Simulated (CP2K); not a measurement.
Formyloxirane has these distinct C atoms: C2 (bonded to C, O and H), C3 (bonded to 2 C, O and H) and C4 (bonded to C, O and 2 H).

```xyz
9

O     2.0050    0.1859   -1.3652
C     1.3119   -0.0442   -0.3863
C    -0.0530    0.5233   -0.1822
C    -1.1031   -0.3636    0.3836
O    -0.4791    0.6301    1.2067
H     1.6590   -0.7134    0.4409
H    -0.3458    1.3489   -0.8355
H    -2.1418   -0.1676    0.1052
H    -0.8531   -1.3994    0.6328
```

Their partial C K spectra (CP2K XAS_TDP, all-electron GAPW, PBEh(45%), aug-cc-pVDZ, TDA, GW2X-corrected core level, no relativity) are given in random order, each times the number of alike atoms.

Gaussian full width 0.5 eV, oscillator strength per eV, alike atoms added, rows of zeros left out:

| E (eV) | curve 1 | curve 2 | curve 3 |
| --- | --- | --- | --- |
| 288.00 | 0.000 | 0.000 | 0.011 |
| 288.25 | 0.000 | 0.000 | 0.072 |
| 288.50 | 0.000 | 0.000 | 0.121 |
| 288.75 | 0.000 | 0.000 | 0.052 |
| 289.00 | 0.000 | 0.000 | 0.006 |
| 289.25 | 0.002 | 0.000 | 0.000 |
| 289.50 | 0.013 | 0.000 | 0.000 |
| 289.75 | 0.025 | 0.001 | 0.000 |
| 290.00 | 0.012 | 0.013 | 0.000 |
| 290.25 | 0.001 | 0.053 | 0.000 |
| 290.50 | 0.000 | 0.054 | 0.000 |
| 290.75 | 0.000 | 0.014 | 0.000 |
| 291.00 | 0.000 | 0.001 | 0.000 |
| 291.25 | 0.001 | 0.006 | 0.000 |
| 291.50 | 0.016 | 0.025 | 0.000 |
| 291.75 | 0.063 | 0.032 | 0.000 |
| 292.00 | 0.068 | 0.024 | 0.000 |
| 292.25 | 0.058 | 0.034 | 0.000 |
| 292.50 | 0.061 | 0.046 | 0.000 |
| 292.75 | 0.023 | 0.034 | 0.000 |
| 293.00 | 0.004 | 0.008 | 0.000 |
| 293.25 | 0.003 | 0.003 | 0.001 |
| 293.50 | 0.003 | 0.012 | 0.009 |
| 293.75 | 0.003 | 0.019 | 0.031 |
| 294.00 | 0.010 | 0.019 | 0.025 |
| 294.25 | 0.016 | 0.020 | 0.006 |
| 294.50 | 0.018 | 0.020 | 0.004 |
| 294.75 | 0.040 | 0.025 | 0.008 |
| 295.00 | 0.046 | 0.032 | 0.007 |
| 295.25 | 0.029 | 0.032 | 0.004 |
| 295.50 | 0.012 | 0.019 | 0.009 |
| 295.75 | 0.009 | 0.011 | 0.015 |
| 296.00 | 0.010 | 0.007 | 0.012 |
| 296.25 | 0.011 | 0.007 | 0.010 |
| 296.50 | 0.011 | 0.006 | 0.013 |
| 296.75 | 0.012 | 0.002 | 0.019 |
| 297.00 | 0.015 | 0.002 | 0.024 |
| 297.25 | 0.014 | 0.009 | 0.017 |
| 297.50 | 0.018 | 0.015 | 0.005 |
| 297.75 | 0.018 | 0.015 | 0.004 |
| 298.00 | 0.014 | 0.026 | 0.008 |
| 298.25 | 0.013 | 0.025 | 0.015 |
| 298.50 | 0.006 | 0.011 | 0.021 |
| 298.75 | 0.004 | 0.006 | 0.022 |
| 299.00 | 0.007 | 0.002 | 0.024 |
| 299.25 | 0.007 | 0.004 | 0.016 |
| 299.50 | 0.014 | 0.011 | 0.011 |
| 299.75 | 0.032 | 0.020 | 0.022 |
| 300.00 | 0.027 | 0.020 | 0.028 |

Q: Which curve belongs to which atom?

Curve 1: C3 (bonded to 2 C, O and H), leading line at 291.87 eV (f = 0.039 an atom), ionisation energy 294.33 eV, term value 2.46 eV. Curve 2: C4 (bonded to C, O and 2 H), leading line at 290.38 eV (f = 0.034 an atom), ionisation energy 294.49 eV, term value 4.11 eV. Curve 3: C2 (bonded to C, O and H), leading line at 288.47 eV (f = 0.066 an atom), ionisation energy 295.91 eV, term value 7.44 eV. The leading line of an atom is its first one with 35 % of the strongest within 2.5 eV of its lowest line over the strength cut. A line lies at the core ionisation energy, which rises as an atom loses charge to its neighbours or to a π system, less the term value, which is large for a low π* or σ* orbital with weight on that atom.

Run time: 27 s on 2 threads of Arm Neoverse V1, shared host (CP2K, core-level spectrum, PBEh(45%), all-electron, C3H4O2, 9 atoms, basis aug-cc-pVDZ).

[Banner, clock and machine lines of the logs are left out without a mark of their own.]

[Logs are printed without paths, hosts, clocks, repeated set-up lines and the standing remarks that a program may print on its own settings, such as how far it seeks lower states.]

[Hosts, paths, dates, database ids (printed as entryN), source tags and the programs' standing remarks are cut or masked in the printed files.]
